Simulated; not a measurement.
# What other settings do to the phonons of NaH (model cell, started as NiAs type), part 2 of 2

Aim: a phonon run on NaH (model cell, started as NiAs type) at the usual settings, then tests of other inputs against it.

DFT PBE, scalar-relativistic, plane waves, PAW; PAW set soft_1.

So far, highest frequency on the path or at a solved wavevector (cm⁻¹): step 3 (response at finite wavevector) 893.

The structure was built from a prototype and need not be the compound's stable phase.

### 4. Test: one atom moved

The change under test: one atom moved. Away from rest the second derivatives are not those of a minimum. Against the base run the input also has no typed dielectric and Born tensors, no q mesh and a cap on SCF iterations.

File input.yaml:

```yaml
crystal:
  lattice:
    - [3.3445362967, 0.0, 0.0]
    - [-1.6722681483, 2.8964533968, 0.0]
    - [0.0, 0.0, 5.886107878]
  atoms:
    - { symbol: Na, position: [0.0239196088, 0.0, 0.0] }
    - { symbol: Na, position: [0.0, 0.0, 0.5] }
    - { symbol: H, position: [0.3333333333, 0.6666666667, 0.25] }
    - { symbol: H, position: [0.6666666667, 0.3333333333, 0.75] }
kpoints:
  mp_grid: { grid: [9, 9, 4] }
hamiltonian:
  xc: pbe
  pseudopotentials: { kind: paw, paw: { folder: soft_1 } }
scf:
  occupations: { method: fixed }
  max_iter: 50
output:
  eigenvalues: true
phonons:
  method: dfpt
```

Launch:

```bash
> dft run input.yaml --threads 4 --pin off --max-ram 10240MiB --backend cpu --events-out ev --progress --plain --runs-dir out
```

Numbers of over 12 decimals in the logs are rounded to 6 here.

Output:

```text
[...]
Crystal: 4 atoms, lattice volume = 57.020 Å³
Basis set: ecut = 420 eV, 1135 PW (Γ), exchange–correlation on 48×48×80 points (8 copies of the dense FFT grid, shifted against one another)
Bands: 14, of which v1, the nominal top of the filled ones, is band 10 counted from 1 (9 counted from 0)
Symmetry: 2 space group operations
k-points: 163 of 324 (irreducible under 1 space group operation, time reversal used)
[...]
SCF iter   1: F=—  HF=-3005.772058 eV  |F-HF|=—  |Δ(HF+E_count)|=         —  Δρ=5.22e-2  dr2=1.81e0  ethr=3.10e-3  ⟨swp⟩=4.0  Hψ=9350  notcnv=0  defer=250
[...]
SCF iter   9: F=-3005.184379 eV  HF=-3005.184379 eV  |F-HF|=9.55e-12  |Δ(HF+E_count)|=  1.73e-11  Δρ=1.19e-7  dr2=1.53e-11  ethr=1.00e-12  ⟨swp⟩=5.8  Hψ=8316  notcnv=0
SCF 1 converged in 9 iterations: F = -3005.184379 eV  dr2 = 1.53e-11
[...]
SCF converged after 9 iterations
Free energy (F): -3005.184379 eV
[...]
Internal energy: -3005.184379 eV  (E = F + TS)
E sigma→0 (E₀):  -3005.184379 eV
Fermi energy:    0.683404 eV
[...]
--- Band table (eV; the first three rows and the last of 163) ---
  k-point 0: bands = [... 6 lower, -21.5591, -21.5406, -2.8699, -0.4517, 4.0529, 10.9086, 11.9793, 14.4230]
  k-point 1: bands = [... 6 lower, -21.5617, -21.5615, -2.6319, -1.0198, 5.0452, 9.6460, 12.1327, 13.2248]
  k-point 2: bands = [... 6 lower, -21.5678, -21.5674, -1.9569, -1.9568, 7.2100, 7.2117, 12.5485, 12.5549]
  k-point 162: bands = [... 6 lower, -21.5831, -21.5580, -0.4889, 0.3890, 5.5421, 6.4629, 8.0553, 9.8547]
[...]
k mesh reduced under 1 symmetry operation, with k and −k counted as one. Each operation leaves every solved perturbation unchanged. A smaller set is not used because it would not reduce the number of displacements times k-points to solve
  ASR residual: 1.524e-4 → 0.000e0 eV/Å²; symmetrization residual: 2.025e-7 eV/Å²
  ASR residual per site (eV/Å²): 1.52e-4 1.27e-4 2.26e-5 2.26e-5
[...]
non-analytic LO–TO correction: not included (Born effective charges unavailable; polar crystals: no LO–TO splitting at Γ)
```

The job ended after 24 s (4 threads of Arm Neoverse V1, shared host; peak memory 0.6 GiB; 91 s of CPU time).

The run finished. A setting was moved off its sound value on purpose, so it serves as a test and not as the result.

The fault put into the input: an atom off its rest position.

### 5. Test: response accuracy low

The change under test: response accuracy low. The key sets when the response loops end. Against the base run the input also has a 2×2×2 q mesh, its own field response in place of the typed tensors and a 10×10×4 k mesh.

File input.yaml:

```yaml
crystal:
  lattice:
    - [3.3445362967, 0.0, 0.0]
    - [-1.6722681483, 2.8964533968, 0.0]
    - [0.0, 0.0, 5.886107878]
  atoms:
    - { symbol: Na, position: [0.0, 0.0, 0.0] }
    - { symbol: Na, position: [0.0, 0.0, 0.5] }
    - { symbol: H, position: [0.3333333333, 0.6666666667, 0.25] }
    - { symbol: H, position: [0.6666666667, 0.3333333333, 0.75] }
kpoints:
  mp_grid: { grid: [10, 10, 4] }
hamiltonian:
  xc: pbe
  pseudopotentials: { kind: paw, paw: { folder: soft_1 } }
scf:
  occupations: { method: fixed }
output:
  eigenvalues: true
phonons:
  method: dfpt
  dielectric: true
  rigid_motions: translations
  qmesh: [2, 2, 2]
  temperatures: { t_max: 1000, t_step: 50 }
  qpath:
    path:
      - [[0.0, 0.0, 0.0], [0.5, 0.0, 0.0], [0.33333333, 0.33333333, 0.0], [0.0, 0.0, 0.0], [0.0, 0.0, 0.5], [0.5, 0.0, 0.5], [0.33333333, 0.33333333, 0.5], [0.0, 0.0, 0.5]]
      - [[0.5, 0.0, 0.5], [0.5, 0.0, 0.0]]
      - [[0.33333333, 0.33333333, 0.5], [0.33333333, 0.33333333, 0.0]]
    npoints: 10
  response_accuracy: low
```

Output:

```text
[...]
Crystal: 4 atoms, lattice volume = 57.020 Å³
Basis set: ecut = 420 eV, 1135 PW (Γ), exchange–correlation on 48×48×80 points (8 copies of the dense FFT grid, shifted against one another)
Bands: 14, of which v1, the nominal top of the filled ones, is band 10 counted from 1 (9 counted from 0)
Symmetry: 24 space group operations
k-points: 117 of 400 (irreducible under 2 space group operations, time reversal used)
[...]
SCF iter   1: F=—  HF=-3005.773035 eV  |F-HF|=—  |Δ(HF+E_count)|=         —  Δρ=5.21e-2  dr2=1.80e0  ethr=3.10e-3  ⟨swp⟩=4.0  Hψ=6723  notcnv=0  defer=175
[...]
SCF iter   7: F=-3005.186269 eV  HF=-3005.186269 eV  |F-HF|=9.55e-11  |Δ(HF+E_count)|=   5.39e-9  Δρ=3.76e-7  dr2=4.35e-11  ethr=1.00e-12  ⟨swp⟩=7.6  Hψ=10788  notcnv=0
SCF 1 converged in 7 iterations: F = -3005.186269 eV  dr2 = 4.35e-11
[...]
Bands: 11, of which v1, the nominal top of the filled ones, is band 10 counted from 1 (9 counted from 0)
k-points: 90 of 600 (irreducible under 8 space group operations)
[...]
Eigensolver: Dense (90 Hₖ)
SCF iter   1: F=—  HF=-3005.184976 eV  |F-HF|=—  |Δ(HF+E_count)|=         —  Δρ=1.86e-4  dr2=3.33e-6  ethr=1.00e-1
[...]
SCF iter   3: F=-3005.184984 eV  HF=-3005.184984 eV  |F-HF|=5.17e-9  |Δ(HF+E_count)|=   2.09e-6  Δρ=9.57e-6  dr2=1.41e-8  ethr=4.14e-9
SCF 1 converged in 3 iterations: F = -3005.184984 eV  dr2 = 1.41e-8
[...]
SCF converged after 7 iterations
Free energy (F): -3005.186269 eV
[...]
Internal energy: -3005.186269 eV  (E = F + TS)
E sigma→0 (E₀):  -3005.186269 eV
Fermi energy:    0.688709 eV
[...]
--- Band table (eV; the first three rows and the last of 117) ---
  k-point 0: bands = [... 6 lower, -21.5605, -21.5420, -2.8702, -0.4517, 4.0526, 10.9147, 11.9854, 14.4192]
  k-point 1: bands = [... 6 lower, -21.5630, -21.5630, -2.6321, -1.0198, 5.0454, 9.6497, 12.1383, 13.2247]
  k-point 2: bands = [... 6 lower, -21.5693, -21.5693, -1.9570, -1.9570, 7.2121, 7.2121, 12.5553, 12.5553]
  k-point 116: bands = [... 6 lower, -21.5944, -21.5587, -0.1941, 0.5306, 5.7443, 6.3502, 8.1193, 8.7724]
[...]
ASR residual: 2.340e-4 → 0.000e0 eV/Å²; symmetrization residual: 3.027e-6 eV/Å²
  ASR residual per site (eV/Å²): 1.86e-5 1.86e-5 2.34e-4 2.34e-4
[...]
ε∞ (high-frequency dielectric tensor):
        3.107669     0.000000    -0.000000
        0.000000     3.107669     0.000000
       -0.000000     0.000000     3.134407
  ε⁰ (static dielectric tensor: ions relaxed, cell fixed):
       10.603824     0.000000    -0.000000
        0.000000    10.603824     0.000000
       -0.000000     0.000000    10.074486
  ε⁰ − ε∞ (ionic part):
        7.496155     0.000000    -0.000000
        0.000000     7.496155     0.000000
       -0.000000     0.000000     6.940080
[...]
Born effective charges Z* (e; rows j = field, columns β = displacement):
    site 0:
         0.96869   -0.00000   -0.00000
         0.00000    0.96869    0.00000
        -0.00000    0.00000    0.98167
    site 1:
         0.96869   -0.00000    0.00000
         0.00000    0.96869    0.00000
         0.00000    0.00000    0.98167
    site 2:
        -0.96869    0.00000    0.00000
        -0.00000   -0.96869   -0.00000
        -0.00000   -0.00000   -0.98167
    site 3:
        -0.96869    0.00000    0.00000
        -0.00000   -0.96869   -0.00000
        -0.00000   -0.00000   -0.98167
  Z* charge neutrality: 2.299e-4 e pre-enforcement
  solved inside a basis spanned on kpoints, on 10×10×6 k-points, its susceptibility summed on 12×12×6: ε∞ is read to err by 6.8e-3, Z* by 9.6e-3 e (field_mesh: kpoints solves on kpoints); Z* is corrected for what the basis lacks
  optical modes at Γ without the LO–TO term, one row a degenerate level:
      ω (cm⁻¹)  modes    IR ((D/Å)²/amu)
         66.62      2             0.0000
        265.65      1             0.0000
        473.00      2            89.6733
        498.17      1            46.0465
        528.01      2             0.0000
        883.72      1             0.0000
  optical modes at Γ + LO–TO along q̂ = [1.0000, 0.0000, 0.0000]:
      ω (cm⁻¹)  modes    IR ((D/Å)²/amu)
         66.62      2             0.0000
        265.65      1             0.0000
        473.00      1            44.8367
        498.17      1            46.0465
        528.01      2             0.0000
        873.73      1            44.8367
        883.72      1             0.0000
  optical modes at Γ + LO–TO along q̂ = [0.0000, 1.0000, 0.0000]:
      ω (cm⁻¹)  modes    IR ((D/Å)²/amu)
         66.62      2             0.0000
        265.65      1             0.0000
        473.00      1            44.8367
        498.17      1            46.0465
        528.01      2             0.0000
        873.73      1            44.8367
        883.72      1             0.0000
  optical modes at Γ + LO–TO along q̂ = [0.0000, 0.0000, 1.0000]:
      ω (cm⁻¹)  modes    IR ((D/Å)²/amu)
         66.62      2             0.0000
        265.65      1             0.0000
        473.00      2            89.6733
        528.01      2             0.0000
        883.72      1             0.0000
        893.13      1            46.0465
--- Phonons (arbitrary-q DFPT): 4 irreducible q on the 2×2×2 mesh ---
[...]
interpolated dispersion: 94 rows × 12 modes
[...]
```

Elapsed: 46 s, on 4 threads; peak memory 0.67 GiB; 2.9 min of CPU time.

Numbers from this step:

* gap on the k-mesh: 3.364 eV
* sum-rule residual before enforcement: 2.34e-4 eV/Å²
* miss of the charge sum rule: 2.30e-4 e
* estimated error of the dielectric tensor: 0.006796
* estimated error of the Born charges: 0.009604 e
* highest frequency on the path or at a solved wavevector: 893.1 cm⁻¹
* mean frequency: 412.8 cm⁻¹
* Debye temperature (second moment): 929 K
* logarithmic mean frequency: 301.3 cm⁻¹
* largest Born charge (third of the trace): 0.9730 e
* top of the zone-centre spectrum with the field: 893.1 cm⁻¹
* zero-point energy per atom: 76.76 meV
* heat capacity at 300 K: 17.52 J/(mol atoms K)
* vibrational entropy at 300 K: 20.44 J/(mol atoms K)

Frequencies (cm⁻¹) solved at each irreducible wavevector; negative means imaginary. Frequencies by wavevector, by row:

```csv
q in reciprocal lattice units,star,mode 1,mode 2,mode 3,mode 4,mode 10,mode 11,mode 12
0 0 0,1,0,0,0,66.6,528,528,883.7
0 0 -0.5,1,52.5,52.5,52.5,52.5,500.8,889.4,889.4
0 -0.5 0,3,82.5,101.2,116.8,176.8,703,808.8,860
0 -0.5 -0.5,3,108.9,108.9,165.8,165.8,622.9,850,850
```

Without the LO-TO term. Patterns of degenerate modes are one choice out of their space. The modes at Γ (shares of kinetic energy by element, %):

```csv
mode,frequency (cm⁻¹),symmetry,Na %,H %
1,0.0,acoustic,96,4
2,0.0,acoustic,96,4
3,0.0,acoustic,96,4
4,66.6,E2u,100,0
5,66.6,E2u,100,0
6,265.6,B2u,100,0
7,473.0,E1u,4,96
8,473.0,E1u,4,96
9,498.2,A2u,4,96
10,528.0,E2g,0,100
11,528.0,E2g,0,100
12,883.7,B1g,0,100
```

With response accuracy low the modes at Γ move by less than 0.1 cm⁻¹.

### 6. Test: response accuracy high

The change under test: response accuracy high. The key sets when the response loops end. Against the base run the input also has a 2×2×2 q mesh, its own field response in place of the typed tensors and a 10×10×4 k mesh.

input.yaml, as its differences from that of step 5:

```diff
@@ -31,2 +31,2 @@
     npoints: 10
-  response_accuracy: low
+  response_accuracy: high
```

Output:

```text
[...]
Crystal: 4 atoms, lattice volume = 57.020 Å³
Basis set: ecut = 420 eV, 1135 PW (Γ), exchange–correlation on 48×48×80 points (8 copies of the dense FFT grid, shifted against one another)
Bands: 14, of which v1, the nominal top of the filled ones, is band 10 counted from 1 (9 counted from 0)
Symmetry: 24 space group operations
k-points: 117 of 400 (irreducible under 2 space group operations, time reversal used)
[...]
SCF iter   1: F=—  HF=-3005.773035 eV  |F-HF|=—  |Δ(HF+E_count)|=         —  Δρ=5.21e-2  dr2=1.80e0  ethr=3.10e-3  ⟨swp⟩=4.0  Hψ=6723  notcnv=0  defer=175
[...]
SCF iter   7: F=-3005.186269 eV  HF=-3005.186269 eV  |F-HF|=9.55e-11  |Δ(HF+E_count)|=   5.39e-9  Δρ=3.76e-7  dr2=4.35e-11  ethr=1.00e-12  ⟨swp⟩=7.6  Hψ=10788  notcnv=0
SCF 1 converged in 7 iterations: F = -3005.186269 eV  dr2 = 4.35e-11
[...]
Bands: 11, of which v1, the nominal top of the filled ones, is band 10 counted from 1 (9 counted from 0)
k-points: 90 of 600 (irreducible under 8 space group operations)
[...]
Eigensolver: Dense (90 Hₖ)
SCF iter   1: F=—  HF=-3005.184976 eV  |F-HF|=—  |Δ(HF+E_count)|=         —  Δρ=1.86e-4  dr2=3.33e-6  ethr=1.00e-1
[...]
SCF iter   3: F=-3005.184984 eV  HF=-3005.184984 eV  |F-HF|=5.17e-9  |Δ(HF+E_count)|=   2.09e-6  Δρ=9.57e-6  dr2=1.41e-8  ethr=4.14e-9
SCF 1 converged in 3 iterations: F = -3005.184984 eV  dr2 = 1.41e-8
[...]
SCF converged after 7 iterations
Free energy (F): -3005.186269 eV
[...]
Internal energy: -3005.186269 eV  (E = F + TS)
E sigma→0 (E₀):  -3005.186269 eV
Fermi energy:    0.688709 eV
[...]
--- Band table (eV; the first three rows and the last of 117) ---
  k-point 0: bands = [... 6 lower, -21.5605, -21.5420, -2.8702, -0.4517, 4.0526, 10.9147, 11.9854, 14.4192]
  k-point 1: bands = [... 6 lower, -21.5630, -21.5630, -2.6321, -1.0198, 5.0454, 9.6497, 12.1383, 13.2247]
  k-point 2: bands = [... 6 lower, -21.5693, -21.5693, -1.9570, -1.9570, 7.2121, 7.2121, 12.5553, 12.5553]
  k-point 116: bands = [... 6 lower, -21.5944, -21.5587, -0.1941, 0.5306, 5.7443, 6.3502, 8.1193, 8.7724]
[...]
ASR residual: 2.320e-4 → 0.000e0 eV/Å²; symmetrization residual: 1.432e-8 eV/Å²
  ASR residual per site (eV/Å²): 1.24e-5 1.24e-5 2.32e-4 2.32e-4
[...]
ε∞ (high-frequency dielectric tensor):
        3.107669     0.000000    -0.000000
        0.000000     3.107669     0.000000
       -0.000000     0.000000     3.134407
  ε⁰ (static dielectric tensor: ions relaxed, cell fixed):
       10.603857     0.000000    -0.000000
        0.000000    10.603857     0.000000
       -0.000000     0.000000    10.074516
  ε⁰ − ε∞ (ionic part):
        7.496187    -0.000000    -0.000000
       -0.000000     7.496187     0.000000
       -0.000000     0.000000     6.940109
[...]
Born effective charges Z* (e; rows j = field, columns β = displacement):
    site 0:
         0.96869   -0.00000   -0.00000
         0.00000    0.96869    0.00000
        -0.00000    0.00000    0.98167
    site 1:
         0.96869   -0.00000    0.00000
         0.00000    0.96869    0.00000
         0.00000    0.00000    0.98167
    site 2:
        -0.96869    0.00000    0.00000
        -0.00000   -0.96869   -0.00000
        -0.00000   -0.00000   -0.98167
    site 3:
        -0.96869    0.00000    0.00000
        -0.00000   -0.96869   -0.00000
        -0.00000   -0.00000   -0.98167
  Z* charge neutrality: 2.299e-4 e pre-enforcement
[...]
optical modes at Γ without the LO–TO term, one row a degenerate level:
      ω (cm⁻¹)  modes    IR ((D/Å)²/amu)
         66.62      2             0.0000
        265.65      1             0.0000
        473.00      2            89.6733
        498.17      1            46.0465
        528.01      2             0.0000
        883.72      1             0.0000
  optical modes at Γ + LO–TO along q̂ = [1.0000, 0.0000, 0.0000]:
      ω (cm⁻¹)  modes    IR ((D/Å)²/amu)
         66.62      2             0.0000
        265.65      1             0.0000
        473.00      1            44.8367
        498.17      1            46.0465
        528.01      2             0.0000
        873.73      1            44.8367
        883.72      1             0.0000
  optical modes at Γ + LO–TO along q̂ = [0.0000, 1.0000, 0.0000]:
      ω (cm⁻¹)  modes    IR ((D/Å)²/amu)
         66.62      2             0.0000
        265.65      1             0.0000
        473.00      1            44.8367
        498.17      1            46.0465
        528.01      2             0.0000
        873.73      1            44.8367
        883.72      1             0.0000
  optical modes at Γ + LO–TO along q̂ = [0.0000, 0.0000, 1.0000]:
      ω (cm⁻¹)  modes    IR ((D/Å)²/amu)
         66.62      2             0.0000
        265.65      1             0.0000
        473.00      2            89.6733
        528.01      2             0.0000
        883.72      1             0.0000
        893.13      1            46.0465
--- Phonons (arbitrary-q DFPT): 4 irreducible q on the 2×2×2 mesh ---
[...]
interpolated dispersion: 94 rows × 12 modes
[...]
```

Elapsed: 56 s, on 4 threads; peak memory 0.67 GiB.

This step gave:

| Item | Value |
| --- | --- |
| sum-rule residual before enforcement | 2.32e-4 eV/Å² |

Frequencies (cm⁻¹) solved at each irreducible wavevector; negative means imaginary. Frequencies by wavevector, by row:

```csv
q in reciprocal lattice units,star,mode 1,mode 2,mode 3,mode 4,mode 10,mode 11,mode 12
0 0 0,1,0,0,0,66.6,528,528,883.7
0 0 -0.5,1,52.5,52.5,52.5,52.5,500.8,889.4,889.4
0 -0.5 0,3,82.5,101.2,116.8,176.8,702.9,808.8,860
0 -0.5 -0.5,3,108.9,108.9,165.8,165.8,622.9,850,850
```

Without the LO-TO term. Patterns of degenerate modes are one choice out of their space. The modes at Γ (shares of kinetic energy by element, %):

```csv
mode,frequency (cm⁻¹),symmetry,Na %,H %
1,0.0,acoustic,96,4
2,0.0,acoustic,96,4
3,0.0,acoustic,96,4
4,66.6,E2u,100,0
5,66.6,E2u,100,0
6,265.6,B2u,100,0
7,473.0,E1u,4,96
8,473.0,E1u,4,96
9,498.2,A2u,4,96
10,528.0,E2g,0,100
11,528.0,E2g,0,100
12,883.7,B1g,0,100
```

With response accuracy high the modes at Γ move by less than 0.1 cm⁻¹.

### 7. Results

| Item | Value |
| --- | --- |
| highest optical mode at the zone centre (no LO-TO term), base | 884 cm⁻¹ |
| lowest optical zone-centre mode, base | 66.6 cm⁻¹ |
| highest optical mode at the zone centre (no LO-TO term), response accuracy low | 884 cm⁻¹ |
| lowest optical zone-centre mode, response accuracy low | 66.6 cm⁻¹ |
| highest optical mode at the zone centre (no LO-TO term), response accuracy high | 884 cm⁻¹ |
| lowest optical zone-centre mode, response accuracy high | 66.6 cm⁻¹ |

What this shows: With one atom moved the lowest optical mode at Γ goes from 66.6 to 66.2 cm⁻¹ and the highest from 883.7 to 886.1 cm⁻¹, and the result is not to be trusted. With response accuracy low the modes at Γ move by less than 0.1 cm⁻¹. With response accuracy high the modes at Γ move by less than 0.1 cm⁻¹. The program warns that the interpolation holds no quadrupole term, so branches close to Γ can be off in this crystal. The starting cell was built on a prototype and not taken from a measurement, so the phase need not exist. These are harmonic frequencies at zero temperature: anharmonic shifts, linewidths and thermal expansion are left out.

[Logs are printed without paths, hosts, clocks, repeated set-up lines and the standing remarks that a program may print on its own settings, such as how far it seeks lower states.]

[Hosts, paths, dates, database ids (printed as entryN), source tags and the programs' standing remarks are cut or masked in the printed files.]
